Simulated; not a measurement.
## Y2CF2 MXene bilayer, AA: dipole of the cell against applied field, fitted and tested on a withheld row

System: Y2CF2 MXene bilayer, AA, 4 F, 4 Y and 2 C in the cell. Cell as run: a = 3.591, b = 3.591, c = 29.558 Å, angles 90.0, 90.0, 120.0°, 10 atoms. From the study “Y2CF2 MXene bilayer (AA) in a perpendicular field”.

Method: plane-wave DFT, PBE-D3(BJ), built-in PAW; response to a field along the normal, atoms held. The program's warnings: vacuum below Fermi and xc potential rough in thin density. Semilocal functionals give gaps that are too small, and excitons are not included. The field series itself is without spin-orbit coupling.

Computed values, one withheld:

```csv
applied field (V/Å),dipole of the cell (e·Å)
-0.3,-0.1881
-0.1,-0.0627
0,0.0000
0.1,?
0.5,0.3140
```

Fit the rows given and predict the dipole of the cell at applied field = 0.1 V/Å.

**Law.** In a weak field the induced dipole is proportional to the field, so the points should lie on a straight line whose intercept is the permanent dipole. In symbols, p = c0 + c1 F, with dipole of the cell in e·Å.

**Fit.** Least squares on 4 rows: the means are 0.025 for F and 0.0158 for the value; the sums about the means are Sxx = 0.3475 and Sxy = 0.21812. So c1 = Sxy/Sxx = 0.627683 and c0 = 0.0158 − c1 × 0.025 = 1.0791e-4.

```csv
applied field (V/Å),computed,fit,computed − fit
-0.3,-0.1881,-0.18820,0.00010
-0.1,-0.0627,-0.06266,-0.00004
0,0.0000,0.00011,-0.00011
0.5,0.3140,0.31395,0.00005
```

The slope, 0.628 e Å²/V, is the response of the cell; times 14.40 eV Å it is a polarisability volume α of 9.04 Å³. Over the cell's area of 11.17 Å², 4πα/A = 10.2 Å, which in a slab model is d (1 − 1/ε).

**Prediction.** At applied field = 0.1 V/Å the law predicts 0.06288 e·Å. The computed value is 0.0627 e·Å, 0.00018 below the prediction. The row lies between fitted rows, so this is an interpolation. The miss is 2.2 times the rms residual of the fit, 0.00008.

Wall times in the study that this comes from, which may hold more runs than are used here (PBE-D3(BJ), Y2CF2, 10 atoms, k-mesh 18×18×1, cutoff 420 eV), all on 4 threads of Intel Xeon 6975P-C (Granite Rapids), shared host:

| run | runs | wall time |
| --- | --- | --- |
| SCF, bands and DOS | 2 | 25 to 29 s each |
| SCF and bands | 3 | 17 to 19 s each |

[Logs are printed without paths, hosts, clocks, repeated set-up lines and the standing remarks that a program may print on its own settings, such as how far it seeks lower states.]

[Hosts, paths, dates, database ids (printed as entryN), source tags and the programs' standing remarks are cut or masked in the printed files.]

[Maps of the electrostatic potential energy from the program leave out the sawtooth potential of an applied field or a dipole correction, so their vacuum need not be flat; planar profiles and work functions include it.]
